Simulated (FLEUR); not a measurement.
**MnCuO2 (Crednerite): energy against a fixed spin moment**

How stiff is the moment of MnCuO2 (Crednerite), and are there other minima?

Calculated with FLEUR MaX-R8.1; LDA (VWN); all-electron FLAPW, Dirac cores, scalar-relativistic bands.

The database entry behind the starting cell differs from later determinations by our own check (a about 1 % short, old inner coordinates), so it need not match the best structure at ambient conditions.

**1. The structure**

Symmetry: C2/m, No. 12, monoclinic system. The conventional cell has a = 5.530 Å, b = 2.884 Å, c = 5.898 Å, α = 90.00°, β = 104.60°, γ = 90.00°. Mn has 6 O at 1.79 to 2.24 Å nearest. Nearest to Cu lie 2 O at 2.04 Å. Nearest to O lie 3 Mn at 1.79 to 2.24 Å and 1 Cu at 2.04 Å. Farther neighbours and most contacts between anions are not listed.

Coordinates:

```xyz
4
Lattice="2.7650 -1.4420 0.0000 2.7650 1.4420 0.0000 -1.4867 0.0000 5.7075" Properties=species:S:1:pos:R:3 pbc="T T T"
Mn    0.0000    0.0000    0.0000
Cu    2.0216    0.0000    2.8538
O     2.0879    0.0000    0.8162
O     1.9554    0.0000    4.8914
```

**2. The free run**

The free run tells which range of moments is worth scanning.

inpgen writes inp.xml from crystal.txt; cutoffs, mixing, functional, smearing and local orbitals are then set in the file. The k list default-1 (kpts.xml, not shown) is a Γ-centred 8×8×4 mesh; where the ranks do not divide the number of points, some are split in two of half the weight. The seed on Cu dies away in this run, so the pattern is judged on the other seeded atoms.

The input, inp.xml:

```
<?xml version="1.0" encoding="UTF-8" standalone="no"?>
<fleurInput fleurInputVersion="0.39">
   <comment>
      MnCuO2
   </comment>
   <calculationSetup>
      <cutoffs Kmax="4.4" Gmax="13.2" GmaxXC="13.2" numbands="0"/>
      <scfLoop itmax="90" minDistance="0.00002" maxIterBroyd="15" imix="Anderson" alpha="0.05" precondParam="0.0" spinf="2.0" sdNocoIR="T"/>
      <coreElectrons ctail="T" frcor="F" kcrel="0" coretail_lmax="0"/>
      <xcFunctional name="vwn" relativisticCorrections="F"/>
      <magnetism jspins="2"/>
      <soc l_soc="F" theta="0.0" phi="0.0" spav="F"/>
      <expertModes spex="0" secvar="F"/>
      <geometryOptimization l_f="F" forcealpha="1.0" forcemix="BFGS" epsdisp="0.00001" epsforce="0.00001"/>
      <ldaU l_linMix="F" mixParam="0.05" spinf="1.0"/>
   </calculationSetup>
   <cell>
      <bzIntegration valenceElectrons="38.0" mode="hist" fermiSmearingEnergy="0.00183747">
         <kPointListSelection listName="default-1"/>
         <xi:include xmlns:xi="http://www.w3.org/2001/XInclude" href="kpts.xml"> </xi:include>
      </bzIntegration>
      <xi:include xmlns:xi="http://www.w3.org/2001/XInclude" href="sym.xml"> </xi:include>
      <bulkLattice scale="1.0">
         <bravaisMatrix>
            <row-1>    5.2250927345190004    -2.7249850716731996     0.0000000000000000</row-1>
            <row-2>    5.2250927345190004     2.7249850716731996     0.0000000000000000</row-2>
            <row-3>   -2.8094654196139293     0.0000000000000000    10.7857038621951915</row-3>
         </bravaisMatrix>
      </bulkLattice>
   </cell>
   <atomSpecies>
      <species name="Manganese 4.501" element="Mn" atomicNumber="25">
         <mtSphere radius="2.11" gridPoints="697" logIncrement="0.017"/>
         <atomicCutoffs lmax="8" lnonsphr="6"/>
         <electronConfig flipSpins="F">
            <coreConfig>(1s1/2) (2s1/2) (2p1/2) (2p3/2)</coreConfig>
            <valenceConfig>(3s1/2) (3p1/2) (3p3/2) (4s1/2) (3d3/2) (3d5/2)</valenceConfig>
            <stateOccupation state="(3d3/2)" spinUp="1.7505" spinDown="0.2495"/>
            <stateOccupation state="(3d5/2)" spinUp="3.0" spinDown="0.0"/>
         </electronConfig>
         <energyParameters s="4" p="4" d="3" f="4"/>
         <lo type="SCLO" l="0" n="3" eDeriv="0"/>
         <lo type="SCLO" l="1" n="3" eDeriv="0"/>
      </species>
      <species name="Copper (Cu1.000" element="Cu" atomicNumber="29">
         <mtSphere radius="2.57" gridPoints="849" logIncrement="0.015"/>
         <atomicCutoffs lmax="10" lnonsphr="8"/>
         <electronConfig flipSpins="F">
            <coreConfig>(1s1/2) (2s1/2) (2p1/2) (2p3/2) (3s1/2) (3p1/2) (3p3/2)</coreConfig>
            <valenceConfig>(4s1/2) (3d3/2) (3d5/2)</valenceConfig>
            <stateOccupation state="(4s1/2)" spinUp="1.0" spinDown="0.0"/>
         </electronConfig>
         <energyParameters s="4" p="4" d="3" f="4"/>
      </species>
      <species name="Oxygen (O)" element="O" atomicNumber="8">
         <mtSphere radius="1.19" gridPoints="395" logIncrement="0.026"/>
         <atomicCutoffs lmax="6" lnonsphr="4"/>
         <electronConfig flipSpins="F">
            <coreConfig>(1s1/2)</coreConfig>
            <valenceConfig>(2s1/2) (2p1/2) (2p3/2)</valenceConfig>
            <stateOccupation state="(2p1/2)" spinUp="0.666667" spinDown="0.666667"/>
            <stateOccupation state="(2p3/2)" spinUp="1.333333" spinDown="1.333333"/>
         </electronConfig>
         <energyParameters s="2" p="2" d="3" f="4"/>
      </species>
   </atomSpecies>
   <atomGroups>
      <atomGroup species="Manganese 4.501">
         <relPos label="                   1">.0000000000 .0000000000 .0000000000</relPos>
         <force calculate="T" relaxXYZ="TTT"/>
      </atomGroup>
      <atomGroup species="Copper (Cu1.000">
         <relPos label="                   2">1.000/2.000 1.000/2.000 1.000/2.000</relPos>
         <force calculate="T" relaxXYZ="TTT"/>
      </atomGroup>
      <atomGroup species="Oxygen (O)">
         <relPos label="                   3">.4160000000 .4160000000 .1430000000</relPos>
         <relPos label="                   4">-.4160000000 -.4160000000 -.1430000000</relPos>
         <force calculate="T" relaxXYZ="TTT"/>
      </atomGroup>
   </atomGroups>
   <output dos="F" band="F" slice="F">
      <bandDOS minEnergy="-.5*Htr" maxEnergy="0.5*Htr" sigma="0.015" storeEVData="T"/>
      <plotting iplot="0" polar="F">
         <plot TwoD="T" vec1="  1.0  0.0  0.0" vec2="  0.0  1.0  0.0" vec3="  0.0  0.0  1.0" zero="  0.0  0.0  0.0" file="plot"/>
      </plotting>
      <moessbauerParams electricFieldGradient="F" isomerShift="F" coreHyperfine="F" valenceHyperfine="F"/>
   </output>
</fleurInput>
```

The input, crystal.txt:

```
MnCuO2
&input film=F cartesian=F /
2.76500000000  -1.44200000000  0.00000000000
2.76500000000  1.44200000000  0.00000000000
-1.48670507490  0.00000000000  5.70754868750
1.8897261246
1.0 1.0 1.0

4
25 0.00000000000  0.00000000000  0.00000000000 : 4.501
29 0.50000000000  0.50000000000  0.50000000000 : 1.000
8 0.41600000000  0.41600000000  0.14300000000
8 0.58400000000  0.58400000000  0.85700000000

&kpt div1=8 div2=8 div3=4 gamma=T /
```

Command:

```sh
OMP_NUM_THREADS=1 inpgen -f crystal.txt > inpgen.log  # inp.xml is then edited as shown
OMP_NUM_THREADS=1 mpirun -n 4 fleur_MPI > fleur.log
```

Log:

```text
Welcome to FLEUR        (www.flapw.de)
      MaX-Release 8.1          (www.max-centre.eu)

 ========== k-point set info ==========
 Selected k-point list: default-1
 k-point list type: mesh
 0 x 0 x 0
 Number of k points: 80

 ------------Calculation Setup---------------------------
 Number of MPI-tasks      :            4
 Number of PE/node        :            4
 Number of OMP-threads    :            1
 k-points in parallel     :            4
 pe's per k-point         :            1
 No of k-point loops      :           20
 Eigenvalue solver        :       lapack
 Number of basis functions:          478
 Approximate size of matrices (H+S) per k-point:         0.003 GB
 --------------------------------------------------------
 Iteration:     1   Distance:     112.58551619 me/bohr^3
 Iteration:     2   Distance:      43.50059241 me/bohr^3
 Iteration:     3   Distance:      32.63466248 me/bohr^3
 Iteration:     4   Distance:      15.50251270 me/bohr^3
 Iteration:     5   Distance:      13.08743743 me/bohr^3
 Iteration:     6   Distance:      11.18959027 me/bohr^3
 Iteration:     7   Distance:      14.17608730 me/bohr^3
 Iteration:     8   Distance:       3.89040949 me/bohr^3
 Iteration:     9   Distance:       3.98391602 me/bohr^3
 Iteration:    10   Distance:       3.51670677 me/bohr^3
[... 12 iterations left out ...]
 Iteration:    23   Distance:       0.00443069 me/bohr^3
 Iteration:    24   Distance:       0.00280167 me/bohr^3
 Iteration:    25   Distance:       0.00125409 me/bohr^3
 Iteration:    26   Distance:       0.00099675 me/bohr^3
 Iteration:    27   Distance:       0.00016503 me/bohr^3
 Iteration:    28   Distance:       0.00009711 me/bohr^3
 Iteration:    29   Distance:       0.00003014 me/bohr^3
 Iteration:    30   Distance:       0.00002992 me/bohr^3
 Iteration:    31   Distance:       0.00002885 me/bohr^3
 Iteration:    32   Distance:       0.00000885 me/bohr^3

 ********************************************************************
 Run finished successfully
 Stop message:
   all done
 ********************************************************************

--- out.xml (last complete iteration) ---
<iteration numberForCurrentRun="   32" overallNumber="   32">
         [... left out ...]
         <bandgap value="0.0067388601" units="eV"/>
         <sumValenceSingleParticleEnergies value="-11.2956336213" units="Htr"/>
         <FermiEnergy value="0.3191369769" units="Htr"/>
         <valenceDensity>
            <mtCharges spin="1">
               <mtCharge atomType="1" total="8.3208987" s="1.1428984" p="3.1688923" d="3.9394634" f="0.0518517"/>
               <mtCharge atomType="2" total="5.2410361" s="0.2656498" p="0.1835024" d="4.7446433" f="0.0297290"/>
               <mtCharge atomType="3" total="1.8435565" s="0.5739480" p="1.2658235" d="0.0033487" f="0.0003689"/>
            </mtCharges>
            <mtCharges spin="2">
               <mtCharge atomType="1" total="5.1412388" s="1.1061903" p="3.1456505" d="0.8220543" f="0.0494692"/>
               <mtCharge atomType="2" total="5.1782009" s="0.2396283" p="0.1677483" d="4.7270479" f="0.0274675"/>
               <mtCharge atomType="3" total="1.7841434" s="0.5667946" p="1.2154338" d="0.0017314" f="0.0001523"/>
            </mtCharges>
            <spinDependentCharge spin="1" total="20.8144188" interstitial="3.5653710" mtSpheres="17.2490478"/>
            <spinDependentCharge spin="2" total="17.1855812" interstitial="3.2978548" mtSpheres="13.8877265"/>
            <totalCharge value="38.0000000000"/>
         </valenceDensity>
         [... left out ...]
         <allElectronCharges>
            <spinDependentCharge spin="1" total="36.8144188" interstitial="3.5660816" mtSpheres="33.2483372"/>
            <spinDependentCharge spin="2" total="33.1855812" interstitial="3.2985635" mtSpheres="29.8870178"/>
            <totalCharge value="69.9999999785"/>
         </allElectronCharges>
         <magneticMomentsInMTSpheres units="muBohr">
            <globalMagMoment atomType="1" vec="0.00000   0.00000   3.17966"/>
            <localMagMoment atomType="1" vec="0.00000   0.00000   3.17966"/>
            <globalMagMoment atomType="2" vec="0.00000   0.00000   0.06283"/>
            <localMagMoment atomType="2" vec="0.00000   0.00000   0.06283"/>
            <globalMagMoment atomType="3" vec="0.00000   0.00000   0.05941"/>
            <localMagMoment atomType="3" vec="0.00000   0.00000   0.05941"/>
         </magneticMomentsInMTSpheres>
         <moessbauerParams unitsHFF="kG" unitsIS="e/bohr^3" unitsEFG="Htr/bohr^2">
         </moessbauerParams>
         <totalEnergy value="    -2958.5481951974" units="Htr">
            <sumOfEigenvalues value="    -1689.6049953825">
               <coreElectrons value="-1678.3093617612"/>
               <valenceElectrons value="-11.2956336213"/>
            </sumOfEigenvalues>
            <densityCoulombPotentialIntegral value="-4515.3913000078"/>
            <densityEffectivePotentialIntegral value="-4689.1828429658"/>
            <chargeDenXCDenIntegral value="-131.3508243783"/>
            <FockExchangeEnergyValence value="0.0000000000"/>
            <FockExchangeEnergyCore value="0.0000000000"/>
            <atomTypeDependentContributions atomType="1">
               <electronNucleiInteractionDifferentMTs value="1377.6722471880"/>
               <MadelungTerm value="-11.1990464226"/>
            </atomTypeDependentContributions>
            <atomTypeDependentContributions atomType="2">
               <electronNucleiInteractionDifferentMTs value="1990.0599201337"/>
               <MadelungTerm value="-8.6810412887"/>
            </atomTypeDependentContributions>
            <atomTypeDependentContributions atomType="3">
               <electronNucleiInteractionDifferentMTs value="166.3940138683"/>
               <MadelungTerm value="-15.0732994972"/>
            </atomTypeDependentContributions>
            <tkbTimesEntropy value="0.0005516231"/>
            <freeEnergy value="-2958.5487468204"/>
            <extrapolationTo0K value="-2958.5484710089"/>
         </totalEnergy>
         <densityConvergence units="me/bohr^3">
            <chargeDensity spin="1" distance="0.0000061064"/>
            <chargeDensity spin="2" distance="0.0000051308"/>
            <overallChargeDensity distance="0.0000069880"/>
            <spinDensity distance="0.0000088541"/>
         </densityConvergence>
      </iteration>
```

Wall time 1.7 min (4 MPI ranks of AMD EPYC 7R43, shared host); peak memory 0.41 GiB; 6.9 min of CPU time.

Spin moment in the muffin-tin sphere by atom:

| atom | spin moment in the muffin-tin sphere (μB) |
| --- | --- |
| Mn1 | 3.18 |
| Cu2 | 0.06 |
| O3 | 0.06 |
| O4 | 0.06 |

Numbers from this step:

```
free energy                                                       : -80506.2127 eV
program's band gap on this mesh (in a metal only a level spacing) : 0.006739 eV
magnetization                                                     : 3.629 μB
final state                                                       : ferromagnetic
```

After 32 cycles the largest moment stands at 3.18 μB.

**3. No spin polarisation**

inp.xml, as its differences from that of step 2:

```diff
@@ -10,3 +10,3 @@
       <xcFunctional name="vwn" relativisticCorrections="F"/>
-      <magnetism jspins="2"/>
+      <magnetism jspins="1"/>
       <soc l_soc="F" theta="0.0" phi="0.0" spav="F"/>
@@ -31,3 +31,3 @@
    <atomSpecies>
-      <species name="Manganese 4.501" element="Mn" atomicNumber="25">
+      <species name="Manganese (Mn)" element="Mn" atomicNumber="25">
          <mtSphere radius="2.11" gridPoints="697" logIncrement="0.017"/>
@@ -37,4 +37,4 @@
             <valenceConfig>(3s1/2) (3p1/2) (3p3/2) (4s1/2) (3d3/2) (3d5/2)</valenceConfig>
-            <stateOccupation state="(3d3/2)" spinUp="1.7505" spinDown="0.2495"/>
-            <stateOccupation state="(3d5/2)" spinUp="3.0" spinDown="0.0"/>
+            <stateOccupation state="(3d3/2)" spinUp="1.000000" spinDown="1.000000"/>
+            <stateOccupation state="(3d5/2)" spinUp="1.500000" spinDown="1.500000"/>
          </electronConfig>
@@ -44,3 +44,3 @@
       </species>
-      <species name="Copper (Cu1.000" element="Cu" atomicNumber="29">
+      <species name="Copper (Cu)" element="Cu" atomicNumber="29">
          <mtSphere radius="2.57" gridPoints="849" logIncrement="0.015"/>
@@ -50,3 +50,3 @@
             <valenceConfig>(4s1/2) (3d3/2) (3d5/2)</valenceConfig>
-            <stateOccupation state="(4s1/2)" spinUp="1.0" spinDown="0.0"/>
+            <stateOccupation state="(4s1/2)" spinUp="0.500000" spinDown="0.500000"/>
          </electronConfig>
@@ -67,3 +67,3 @@
    <atomGroups>
-      <atomGroup species="Manganese 4.501">
+      <atomGroup species="Manganese (Mn)">
          <relPos label="                   1">.0000000000 .0000000000 .0000000000</relPos>
@@ -71,3 +71,3 @@
       </atomGroup>
-      <atomGroup species="Copper (Cu1.000">
+      <atomGroup species="Copper (Cu)">
          <relPos label="                   2">1.000/2.000 1.000/2.000 1.000/2.000</relPos>
```

crystal.txt, as its differences from that of step 2:

```diff
@@ -9,4 +9,4 @@
 4
-25 0.00000000000  0.00000000000  0.00000000000 : 4.501
-29 0.50000000000  0.50000000000  0.50000000000 : 1.000
+25 0.00000000000  0.00000000000  0.00000000000
+29 0.50000000000  0.50000000000  0.50000000000
 8 0.41600000000  0.41600000000  0.14300000000
```

Log:

```text
[banner, memory and clock lines left out]
Welcome to FLEUR        (www.flapw.de)
      MaX-Release 8.1          (www.max-centre.eu)

 ========== k-point set info ==========
 Selected k-point list: default-1
 k-point list type: mesh
 0 x 0 x 0
 Number of k points: 80

 [... set-up left out ...]
 Iteration:     1   Distance:     142.18487605 me/bohr^3
 Iteration:     2   Distance:      56.56808125 me/bohr^3
 Iteration:     3   Distance:      41.63871209 me/bohr^3
 Iteration:     4   Distance:      22.27995205 me/bohr^3
 Iteration:     5   Distance:      21.95546886 me/bohr^3
 Iteration:     6   Distance:      14.73546651 me/bohr^3
 Iteration:     7   Distance:      14.12781146 me/bohr^3
 Iteration:     8   Distance:      11.32395617 me/bohr^3
[... lines left out ...]
 Iteration:    23   Distance:       0.00116061 me/bohr^3
 Iteration:    24   Distance:       0.00099282 me/bohr^3
 Iteration:    25   Distance:       0.00041273 me/bohr^3
 Iteration:    26   Distance:       0.00007727 me/bohr^3
 Iteration:    27   Distance:       0.00005210 me/bohr^3
 Iteration:    28   Distance:       0.00001753 me/bohr^3

 ********************************************************************
 Run finished successfully
 Stop message:
   all done
 ********************************************************************

--- out.xml (last complete iteration) ---
<iteration numberForCurrentRun="   28" overallNumber="   28">
         [... left out ...]
         <bandgap value="0.0027579961" units="eV"/>
         <sumValenceSingleParticleEnergies value="-11.2502160035" units="Htr"/>
         <FermiEnergy value="0.3071548463" units="Htr"/>
         [... left out ...]
         <totalEnergy value="    -2958.5268593131" units="Htr">
            <sumOfEigenvalues value="    -1689.7433500301">
               <coreElectrons value="-1678.4931340266"/>
               <valenceElectrons value="-11.2502160035"/>
            </sumOfEigenvalues>
         [... left out ...]
            <freeEnergy value="-2958.5283329103"/>
            <extrapolationTo0K value="-2958.5275961117"/>
         </totalEnergy>
         <densityConvergence units="me/bohr^3">
            <chargeDensity spin="1" distance="0.0000175275"/>
         </densityConvergence>
      </iteration>
```

It took 50 s on 4 MPI ranks; peak memory 0.3 GiB; 3.3 min of CPU time.

This step gave:

| Quantity | Value |
| --- | --- |
| free energy | -80505.6572 eV |
| program's band gap on this mesh (in a metal only a level spacing) | 0.002758 eV |
| final state | non-magnetic (no spin polarisation) |

Its energy lies +555.5 meV a cell from the free run's.

(Continued in part 2 of 2.)

[Logs and program files are shortened in this print: banners, set-up blocks, solver, clock and traceback lines can be left out without a mark of their own.]

[Logs are printed without paths, hosts, clocks, repeated set-up lines and the standing remarks that a program may print on its own settings, such as how far it seeks lower states.]

[Hosts, paths, dates, database ids (printed as entryN), source tags and the programs' standing remarks are cut or masked in the printed files.]

[Where a cell is said to come from a database of computed structures, the database is the Materials Project.]
